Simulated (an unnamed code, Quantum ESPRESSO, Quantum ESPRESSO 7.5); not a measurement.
## The work function of Rh(111), 5 layers, one monolayer of Cu on top sites, level by level

How much energy does it take to lift an electron out of Rh(111), 5 layers, one monolayer of Cu on top sites, and how far do the settings matter?

Calculated with Quantum ESPRESSO 7.5; plane-wave DFT, PBE, GBRV ultrasoft pseudopotentials (geometry and cross-check by the unnamed code with PAW datasets; geometry under PBE).

**1. Set-up**

The cell holds 6 atoms: 5 Rh and 1 Cu. Its edges and angles: a = 2.687 Å, b = 2.687 Å, c = 27.776 Å, α = 90.0°, β = 90.0°, γ = 60.0°. It derives from Rh. Vacuum lies along c.

**2. Relaxation with the unnamed code**

The geometry comes first, from a plane-wave PAW code, so that the later runs on this slab share one structure.

Input file input.yaml:

```yaml
crystal:
  lattice:
    - [2.6870057685, 0.0, 0.0]
    - [1.3435028843, 2.3270152556, 0.0]
    - [0.0, 0.0, 27.7757240917]
  atoms:
    - { symbol: Rh, position: [0.6666666667, 0.6666666667, 0.2988220927] }
    - { symbol: Rh, position: [0.0, 0.0, 0.3778094493] }
    - { symbol: Rh, position: [0.3333333333, 0.3333333333, 0.4567968059] }
    - { symbol: Rh, position: [0.6666666667, 0.6666666667, 0.5357841624] }
    - { symbol: Rh, position: [0.0, 0.0, 0.614771519] }
    - { symbol: Cu, position: [0.0, 0.0, 0.7134188123] }
kpoints:
  mp_grid: { grid: [12, 12, 1] }
hamiltonian:
  xc: pbe
scf:
  occupations: { method: fermi_dirac, width: 0.1 }
  convergence: { dr2_threshold: 1.0e-08 }
efield:
  axis: 3
  dipole_correction: true
  ramp_position: 0.97
  ramp_width: 0.04
relax:
  f_tol: 0.01
  constraints: [{ sites: [0, 1, 2] }]
output:
  write_potential: true
  write_density: true
  volumetric_format: npy
```

The run is started by

```bash
$ dft run input.yaml --threads 4 --pin off --max-ram 8192MiB --backend cpu --events-out ev --progress --plain --runs-dir out
```

Numbers of over 12 decimals in the logs are rounded to 6 here.

Output:

```text
Engine: dft, x86_64-unknown-linux-gnu
Pseudopotentials: kind: paw
Pseudopotential: Rh, paw, valence charge 17, recommended cutoff 420 eV (normal), Rh.paw
Pseudopotential: Cu, paw, valence charge 19, recommended cutoff 420 eV (normal), Cu.paw
Functional definition: PBE
  parameter kappa = 0.804
  parameter beta = 0.066725
  exchange = pbe_x(kappa = kappa, mu = beta*pi^2/3)
  correlation = pbe_c(beta = beta)
Crystal: 6 atoms, lattice volume = 173.673 Å³
Basis set: ecut = 420 eV, 3459 PW (Γ), exchange–correlation on 36×36×384 points (8 copies of the dense FFT grid, shifted against one another)
Bands: 63, of which v1, the nominal top of the filled ones, is band 52 counted from 1 (51 counted from 0)
Symmetry: 6 space group operations
Space group: P3m1 (ITA 156), of the structure as read, at distance tolerance 5.6e-5 Å
k-points: 19 of 144 (time reversal used)
Non-local potential: Rh, projectors of the file, l = 0: 3, l = 1: 2, l = 2: 2, l = 3: 1
Non-local potential: Cu, projectors of the file, l = 0: 3, l = 1: 2, l = 2: 3, l = 3: 1
PAW form: soft (Blöchl's): semilocal exchange-correlation on the pseudo side does not see the compensation charge
PAW one-centre angular grid: Rh, 590 points (default); XC on 64 Gauss nodes
PAW one-centre angular grid: Cu, 590 points (default); XC on 64 Gauss nodes
Initial density: superposition of atomic densities (neutral atoms: chi_scale 0, normalization atom), corrected by the library's trained network
Initial wavefunctions: pseudopotential atomic-orbital guess
Functional: x = pbe(κ = 0.804, μ = 0.219515), c = pbe(β = 0.066725)
SCF iter   1: F=—  HF=-38637.802624 eV  |F-HF|=—  |Δ(HF+E_count)|=         —  Δρ=9.83e-3  dr2=4.64e0  ethr=1.77e-3  p=0.024 e·Å  D=2.45e-2 V/Å  ΔV_dip=-0.68 eV  dr2_dipole=3.00e0  V_vac-E_F(+/−)=4.36/5.04 eV  ⟨swp⟩=7.5  Hψ=5236  notcnv=0  defer=11
efield: sawtooth ramp at fractional position 0.9700 (set: `efield.ramp_position`, or a place that a band, a saddle search or an elastic batch's reference lends), width 0.0400; the density the first Hamiltonian is built on has a dipole p = 0.024 e·Å; the dipole correction subtracts the counter field D = 2.45e-2 V/Å, which shifts the + side's vacuum level by -0.68 eV against the − side's; the planar-averaged density in the ramp window peaks in size at 2.1e-5 e/Å³
preconditioner: auto → LDOS  [metal: Δε(μ)=0.022 eV  Ē_g=6.073 eV  σ=0.100 eV  W_gap=0.06  n_scr=22 (ndim 8)  ℏωp=21.1 eV  f_vac=0.473  D(μ)=7.87/eV (n_scr^D=78)  β→1.0]
SCF iter   2: F=—  HF=-38637.762169 eV  |F-HF|=—  |Δ(HF+E_count)|=   4.05e-2  Δρ=3.80e-3  dr2=2.99e-2  ethr=1.77e-3  p=0.014 e·Å  D=1.42e-2 V/Å  ΔV_dip=-0.39 eV  dr2_dipole=1.93e-3  V_vac-E_F(+/−)=4.79/5.18 eV  ⟨swp⟩=1.9  Hψ=1424  notcnv=0  defer=19
SCF iter   3: F=—  HF=-38637.767634 eV  |F-HF|=—  |Δ(HF+E_count)|=   5.46e-3  Δρ=5.50e-3  dr2=3.82e-2  ethr=2.88e-5  p=0.016 e·Å  D=1.68e-2 V/Å  ΔV_dip=-0.47 eV  dr2_dipole=4.52e-4  V_vac-E_F(+/−)=4.71/5.17 eV  ⟨swp⟩=2.9  Hψ=2444  notcnv=0  defer=22
SCF iter   4: F=—  HF=-38637.763126 eV  |F-HF|=—  |Δ(HF+E_count)|=   4.51e-3  Δρ=2.89e-3  dr2=1.04e-2  ethr=2.88e-5  p=0.014 e·Å  D=1.43e-2 V/Å  ΔV_dip=-0.40 eV  dr2_dipole=1.12e-3  V_vac-E_F(+/−)=4.78/5.18 eV  ⟨swp⟩=2.1  Hψ=2393  notcnv=0  defer=23
SCF iter   5: F=—  HF=-38637.761553 eV  |F-HF|=—  |Δ(HF+E_count)|=   1.57e-3  Δρ=5.28e-4  dr2=5.92e-4  ethr=9.99e-6  p=0.014 e·Å  D=1.43e-2 V/Å  ΔV_dip=-0.40 eV  dr2_dipole=1.25e-4  V_vac-E_F(+/−)=4.78/5.17 eV  ⟨swp⟩=2.1  Hψ=1593  notcnv=0  defer=22
SCF iter   6: F=—  HF=-38637.761494 eV  |F-HF|=—  |Δ(HF+E_count)|=   5.90e-5  Δρ=2.69e-4  dr2=1.27e-4  ethr=5.70e-7  p=0.013 e·Å  D=1.40e-2 V/Å  ΔV_dip=-0.39 eV  dr2_dipole=2.73e-5  V_vac-E_F(+/−)=4.78/5.17 eV  ⟨swp⟩=2.0  Hψ=1714  notcnv=0  defer=22
SCF iter   7: F=—  HF=-38637.761487 eV  |F-HF|=—  |Δ(HF+E_count)|=   7.08e-6  Δρ=3.49e-5  dr2=3.02e-6  ethr=1.22e-7  p=0.013 e·Å  D=1.39e-2 V/Å  ΔV_dip=-0.39 eV  dr2_dipole=2.22e-7  V_vac-E_F(+/−)=4.79/5.17 eV  ⟨swp⟩=2.0  Hψ=1854  notcnv=0  defer=22
SCF iter   8: F=—  HF=-38637.761457 eV  |F-HF|=—  |Δ(HF+E_count)|=   3.00e-5  Δρ=9.04e-6  dr2=6.01e-7  ethr=2.90e-9  p=0.013 e·Å  D=1.38e-2 V/Å  ΔV_dip=-0.38 eV  dr2_dipole=1.64e-7  V_vac-E_F(+/−)=4.79/5.17 eV  ⟨swp⟩=2.3  Hψ=1852  notcnv=0  defer=22
SCF iter   9: F=—  HF=-38637.761457 eV  |F-HF|=—  |Δ(HF+E_count)|=   3.54e-7  Δρ=1.46e-5  dr2=5.76e-7  ethr=5.78e-10  p=0.013 e·Å  D=1.38e-2 V/Å  ΔV_dip=-0.38 eV  dr2_dipole=1.59e-7  V_vac-E_F(+/−)=4.79/5.17 eV  ⟨swp⟩=2.1  Hψ=1821  notcnv=0  defer=22
SCF iter  10: F=—  HF=-38637.761457 eV  |F-HF|=—  |Δ(HF+E_count)|=   4.88e-8  Δρ=5.20e-6  dr2=5.55e-8  ethr=5.54e-10  p=0.013 e·Å  D=1.38e-2 V/Å  ΔV_dip=-0.38 eV  dr2_dipole=4.98e-10  V_vac-E_F(+/−)=4.79/5.17 eV  ⟨swp⟩=2.5  Hψ=1684  notcnv=0  defer=22
SCF iter  11: F=-38637.761457 eV  HF=-38637.761457 eV  |F-HF|=5.74e-9  |Δ(HF+E_count)|=   8.32e-9  Δρ=1.11e-6  dr2=8.74e-9  ethr=9.62e-12  p=0.013 e·Å  D=1.37e-2 V/Å  ΔV_dip=-0.38 eV  dr2_dipole=3.99e-9  V_vac-E_F(+/−)=4.79/5.17 eV  ⟨swp⟩=10.4  Hψ=8542  notcnv=0
SCF 1 converged in 11 iterations: F = -38637.761457 eV  dr2 = 8.74e-9
  greatest PAW one-centre occupation: 1.000 electrons in one spin orbital (limit 2), on the Cu atom at site 5 (counted from 0), in its partial waves of l = 0
relax step   1: F+E_penalty+E_count = -38637.76145685 eV  Δ(F+E_penalty+E_count) = +0.000e0 eV  max|allowed force component| = 5.709e-1 eV/Å  Δτ_max = 0.0000 Å  (11 SCF iters, accepted)
Initial density: handed on by an earlier stage of this run
Initial wavefunctions: those handed on with the density
iter 1 solved again at ethr=7.83e-4 eV; its pass at ethr=3.10e-3 eV (dr2=8.14e-1 eV) is discarded
SCF iter   1: F=—  HF=-38637.916008 eV  |F-HF|=—  |Δ(HF+E_count)|=         —  Δρ=1.91e-2  dr2=7.59e-1  ethr=7.83e-4  p=0.013 e·Å  D=1.37e-2 V/Å  ΔV_dip=-0.38 eV  dr2_dipole=1.57e-1  V_vac-E_F(+/−)=4.77/5.15 eV  ⟨swp⟩=1.1  Hψ=4388  notcnv=0  defer=19
efield: sawtooth ramp at fractional position 0.9700 (set: `efield.ramp_position`, or a place that a band, a saddle search or an elastic batch's reference lends), width 0.0400; the density the first Hamiltonian is built on has a dipole p = 0.013 e·Å; the dipole correction subtracts the counter field D = 1.37e-2 V/Å, which shifts the + side's vacuum level by -0.38 eV against the − side's; the planar-averaged density in the ramp window peaks in size at 7.6e-6 e/Å³
preconditioner: auto → LDOS  [metal: Δε(μ)=0.010 eV  Ē_g=6.096 eV  σ=0.100 eV  W_gap=0.03  n_scr=22 (ndim 8)  ℏωp=21.1 eV  f_vac=0.480  D(μ)=8.46/eV (n_scr^D=92)  β→1.0]
[...]
SCF iter   8: F=—  HF=-38637.857042 eV  |F-HF|=—  |Δ(HF+E_count)|=   2.19e-7  Δρ=6.19e-6  dr2=2.40e-7  ethr=3.69e-10  p=0.019 e·Å  D=2.02e-2 V/Å  ΔV_dip=-0.56 eV  dr2_dipole=8.72e-8  V_vac-E_F(+/−)=4.60/5.16 eV  ⟨swp⟩=2.1  Hψ=1700  notcnv=0  defer=20
SCF iter   9: F=—  HF=-38637.857042 eV  |F-HF|=—  |Δ(HF+E_count)|=   2.94e-8  Δρ=6.26e-6  dr2=7.50e-8  ethr=2.31e-10  p=0.019 e·Å  D=2.02e-2 V/Å  ΔV_dip=-0.56 eV  dr2_dipole=1.98e-8  V_vac-E_F(+/−)=4.60/5.16 eV  ⟨swp⟩=2.0  Hψ=1445  notcnv=0  defer=20
SCF iter  10: F=-38637.857042 eV  HF=-38637.857042 eV  |F-HF|=6.50e-9  |Δ(HF+E_count)|=   3.22e-9  Δρ=2.49e-6  dr2=9.62e-9  ethr=9.62e-12  p=0.019 e·Å  D=2.02e-2 V/Å  ΔV_dip=-0.56 eV  dr2_dipole=1.02e-9  V_vac-E_F(+/−)=4.60/5.16 eV  ⟨swp⟩=8.7  Hψ=8556  notcnv=0
SCF 3 converged in 10 iterations: F = -38637.857042 eV  dr2 = 9.62e-9
relax step   3: F+E_penalty+E_count = -38637.85704171 eV  Δ(F+E_penalty+E_count) = -2.182e-3 eV  max|allowed force component| = 2.144e-2 eV/Å  Δτ_max = 0.0435 Å  (10 SCF iters, accepted)
SCF iter   1: F=—  HF=-38637.857444 eV  |F-HF|=—  |Δ(HF+E_count)|=         —  Δρ=9.20e-4  dr2=3.08e-3  ethr=5.48e-5  p=0.019 e·Å  D=2.02e-2 V/Å  ΔV_dip=-0.56 eV  dr2_dipole=1.17e-3  V_vac-E_F(+/−)=4.60/5.16 eV  ⟨swp⟩=2.4  Hψ=2165  notcnv=0  defer=21
efield: sawtooth ramp at fractional position 0.9700 (set: `efield.ramp_position`, or a place that a band, a saddle search or an elastic batch's reference lends), width 0.0400; the density the first Hamiltonian is built on has a dipole p = 0.019 e·Å; the dipole correction subtracts the counter field D = 2.02e-2 V/Å, which shifts the + side's vacuum level by -0.56 eV against the − side's; the planar-averaged density in the ramp window peaks in size at 6.2e-6 e/Å³
preconditioner: auto → LDOS  [metal: Δε(μ)=0.027 eV  Ē_g=6.139 eV  σ=0.100 eV  W_gap=0.07  n_scr=22 (ndim 8)  ℏωp=21.1 eV  f_vac=0.481  D(μ)=8.19/eV (n_scr^D=78)  β→1.0]
SCF iter   2: F=—  HF=-38637.857316 eV  |F-HF|=—  |Δ(HF+E_count)|=   1.27e-4  Δρ=4.68e-4  dr2=4.39e-4  ethr=2.96e-6  p=0.020 e·Å  D=2.03e-2 V/Å  ΔV_dip=-0.56 eV  dr2_dipole=3.27e-5  V_vac-E_F(+/−)=4.60/5.16 eV  ⟨swp⟩=2.0  Hψ=1802  notcnv=0  defer=21
SCF iter   3: F=—  HF=-38637.857286 eV  |F-HF|=—  |Δ(HF+E_count)|=   3.03e-5  Δρ=4.55e-4  dr2=2.36e-4  ethr=4.22e-7  p=0.019 e·Å  D=2.00e-2 V/Å  ΔV_dip=-0.56 eV  dr2_dipole=8.87e-6  V_vac-E_F(+/−)=4.60/5.16 eV  ⟨swp⟩=2.5  Hψ=2129  notcnv=0  defer=21
SCF iter   4: F=—  HF=-38637.857246 eV  |F-HF|=—  |Δ(HF+E_count)|=   3.97e-5  Δρ=1.33e-4  dr2=2.31e-5  ethr=2.27e-7  p=0.019 e·Å  D=2.01e-2 V/Å  ΔV_dip=-0.56 eV  dr2_dipole=3.56e-6  V_vac-E_F(+/−)=4.60/5.16 eV  ⟨swp⟩=2.3  Hψ=2050  notcnv=0  defer=21
SCF iter   5: F=—  HF=-38637.857225 eV  |F-HF|=—  |Δ(HF+E_count)|=   2.13e-5  Δρ=3.66e-5  dr2=1.84e-6  ethr=2.22e-8  p=0.019 e·Å  D=2.01e-2 V/Å  ΔV_dip=-0.56 eV  dr2_dipole=1.37e-7  V_vac-E_F(+/−)=4.60/5.16 eV  ⟨swp⟩=2.7  Hψ=1643  notcnv=0  defer=21
SCF iter   6: F=—  HF=-38637.857226 eV  |F-HF|=—  |Δ(HF+E_count)|=   1.30e-6  Δρ=1.65e-5  dr2=4.78e-7  ethr=1.76e-9  p=0.019 e·Å  D=2.01e-2 V/Å  ΔV_dip=-0.56 eV  dr2_dipole=1.13e-8  V_vac-E_F(+/−)=4.60/5.16 eV  ⟨swp⟩=2.1  Hψ=1856  notcnv=0  defer=21
SCF iter   7: F=—  HF=-38637.857227 eV  |F-HF|=—  |Δ(HF+E_count)|=   1.73e-7  Δρ=5.14e-6  dr2=4.13e-8  ethr=4.60e-10  p=0.019 e·Å  D=2.01e-2 V/Å  ΔV_dip=-0.56 eV  dr2_dipole=9.63e-11  V_vac-E_F(+/−)=4.60/5.16 eV  ⟨swp⟩=2.1  Hψ=1727  notcnv=0  defer=21
SCF iter   8: F=—  HF=-38637.857227 eV  |F-HF|=—  |Δ(HF+E_count)|=   2.42e-8  Δρ=9.90e-7  dr2=1.63e-8  ethr=9.62e-12  p=0.019 e·Å  D=2.01e-2 V/Å  ΔV_dip=-0.56 eV  dr2_dipole=9.24e-9  V_vac-E_F(+/−)=4.60/5.16 eV  ⟨swp⟩=10.4  Hψ=8953  notcnv=0
SCF iter   9: F=—  HF=-38637.857227 eV  |F-HF|=—  |Δ(HF+E_count)|=   5.92e-9  Δρ=2.41e-6  dr2=1.89e-8  ethr=9.62e-12  p=0.019 e·Å  D=2.01e-2 V/Å  ΔV_dip=-0.56 eV  dr2_dipole=9.06e-9  V_vac-E_F(+/−)=4.60/5.16 eV  ⟨swp⟩=9.3  Hψ=7724  notcnv=0
SCF iter  10: F=-38637.857227 eV  HF=-38637.857227 eV  |F-HF|=6.19e-9  |Δ(HF+E_count)|=   1.08e-9  Δρ=1.44e-6  dr2=5.07e-9  ethr=9.62e-12  p=0.019 e·Å  D=2.01e-2 V/Å  ΔV_dip=-0.56 eV  dr2_dipole=1.52e-9  V_vac-E_F(+/−)=4.60/5.16 eV  ⟨swp⟩=7.3  Hψ=7406  notcnv=0
SCF 4 converged in 10 iterations: F = -38637.857227 eV  dr2 = 5.07e-9
relax step   4: F+E_penalty+E_count = -38637.85722659 eV  Δ(F+E_penalty+E_count) = -1.849e-4 eV  max|allowed force component| = 2.015e-3 eV/Å  Δτ_max = 0.0100 Å  (10 SCF iters, accepted)
NSCF: frozen V_eff on 19 k-points
the band table was solved once a step of the walk had ended and its energy, with any forces and stress, was formed, with the checks that follow a solve (5884 applications of the Hamiltonian). They found nothing against the state; the energy, forces and stress were not computed again (output.eigenvalues in the input reference)
WARN: The output density's exchange-correlation potential varies sharply where the density is thin. Do not read a vacuum level from v_tot or v_xc, or from such a field of the output density. On a cell that repeats whose density bears no net charge and no dipole along the vacuum's axis use v_es (v_loc + v_h of the components); under efield.dipole_correction with no amplitude use v_es + v_field, which holds any externa [...]
SCF converged after 10 iterations
Free energy (F): -38637.857227 eV
Harris-Foulkes:  -38637.857227 eV  (|F-HF|=6.19e-9)
Internal energy: -38637.582678 eV  (E = F + TS)
E sigma→0 (E₀):  -38637.719952 eV
Entropy (-TS):   -0.274548 eV (-45.758 meV/atom)
Fermi energy:    7.388738 eV
Dipole field:    D = 0.020062 V/Å  (p = 0.019255 e·Å, saw-weighted, corrected)
Work function:   Φ+ = 4.6030 eV   Φ− = 5.1602 eV
Levels:          The Fermi level and band energies are counted from a zero that moves with the ramp; work functions are not
--- Per-component energies (eV) ---
  E_band       = -2210.426642
  E_kinetic    = 3162.598491
  E_local      = -204619.039280  (includes V_loc(G=0)·N_el)
  E_nonlocal   = 2169.678305
  E_hartree    = 100198.205710
  E_xc         = -1194.929295
  E_vxc        = -1502.701655  (∫ρ·V_xc dr)
  E_paw        = -19602.569933  (= ΣΔE_a)
  E_vpaw       = -1816.645869  (= ΣTr[D̂ρ^β])
  E_aug_tail   = 0.004552  (compensation charges beyond the density's cutoff)
  E_efield     = 0.000193  (sawtooth field / dipole correction)
  E_vefield    = -0.727144  (∫n·V_field dr)
  E_ewald      = 81248.468580
  E_smearing   = -0.274548  (= −TS)
  E_closure    = -0.000000  (closes the sum)
  Σ components = -38637.857227   (vs F -38637.857227, Δ=0.00e0)
--- Forces (eV/Å), atoms counted from 1 ---
  atom   1  Rh    -0.00000000     0.00000000     0.04738798
  atom   2  Rh     0.00000000    -0.00000000    -0.14456008
  atom   3  Rh    -0.00000000     0.00000000     0.09482488
  atom   4  Rh    -0.00000000     0.00000000     0.00055815
  atom   5  Rh    -0.00000000     0.00000000    -0.00020414
  atom   6  Cu    -0.00000000     0.00000000     0.00201516
  max |Σ_I F_I| component: 2.20e-5 eV/Å
--- Band table (eV; the first three rows and the last of 19) ---
  k-point 0: bands = [... 48 lower, 6.2090, 6.3857, 6.3857, 6.4884, 6.4884, 6.9297, 6.9297, 7.3921, ... 7 higher]
  k-point 1: bands = [... 48 lower, 5.7580, 6.1910, 6.2061, 6.5340, 6.5477, 6.7893, 6.9399, 7.0287, ... 7 higher]
  k-point 2: bands = [... 48 lower, 5.6812, 5.7940, 6.0948, 6.1330, 6.5287, 6.6643, 6.9522, 7.3302, ... 7 higher]
  k-point 18: bands = [... 48 lower, 6.4291, 7.2897, 7.3139, 7.6139, 7.6748, 7.6788, 12.3854, 12.4058, ... 7 higher]
--- Relaxed structure (4 steps of the walk, 4 accepted, 0 SCFs on fresh bases) ---
  F+E_penalty+E_count = -38637.85722659 eV   max|allowed force component| = 2.015e-3 eV/Å
  atoms:
    - { symbol: Rh, position: [0.666667, 0.666667, 0.298822] }
    - { symbol: Rh, position: [0.0, 0.0, 0.3778094493] }
    - { symbol: Rh, position: [0.333333, 0.333333, 0.4567968059] }
    - { symbol: Rh, position: [0.666667, 0.666667, 0.537131] }
    - { symbol: Rh, position: [0, 0, 0.615714] }
    - { symbol: Cu, position: [0, 0, 0.705209] }
```

Run time: 23 s. Hardware: 4 threads of Intel Xeon 6975P-C (Granite Rapids), shared host; peak memory 0.69 GiB; 77 s of CPU time.

The steps of the relaxation:

```
step  energy less that of the first step (eV)  largest force component (eV/Å)
   1                                   0.0000                          0.5709
   2                                  -0.0934                          0.1175
   3                                  -0.0956                          0.0214
   4                                  -0.0958                          0.0020
```

The atoms that moved most (Å):

```
atom     dx     dy      dz  length
 Cu6  0.000  0.000  -0.228   0.228
 Rh4  0.000  0.000   0.037   0.037
 Rh5  0.000  0.000   0.026   0.026
```

Final coordinates:

```xyz
6
Lattice="2.6870 0.0000 0.0000 1.3435 2.3270 0.0000 0.0000 0.0000 27.7757" Properties=species:S:1:pos:R:3
Rh    2.6870    1.5513    8.3000
Rh    0.0000    0.0000   10.4939
Rh    1.3435    0.7757   12.6879
Rh    2.6870    1.5513   14.9192
Rh    0.0000    0.0000   17.1019
Cu    0.0000    0.0000   19.5877
```

The relaxation lowers the energy by 16 meV an atom. Held were the atoms numbered 1, 2 and 3; the forces quoted are those on the free ones.

Read from the output:

- free energy: -38637.8572 eV
- energy at zero smearing: -38637.7200 eV
- smearing term TS: 0.2745 eV
- Fermi energy: 7.389 eV
- symmetry operations: 6
- work function of the upper face: 4.603 eV
- work function of the lower face: 5.160 eV
- dipole along the normal: 0.01925 e·Å

(Part 1 of 8 ends here.)

[Logs are printed without paths, hosts, clocks, repeated set-up lines and the standing remarks that a program may print on its own settings, such as how far it seeks lower states.]

[Hosts, paths, dates, database ids (printed as entryN), source tags and the programs' standing remarks are cut or masked in the printed files.]

[Maps of the electrostatic potential energy from the unnamed code leave out the sawtooth potential of an applied field or a dipole correction, so their vacuum need not be flat; planar profiles and work functions include it.]
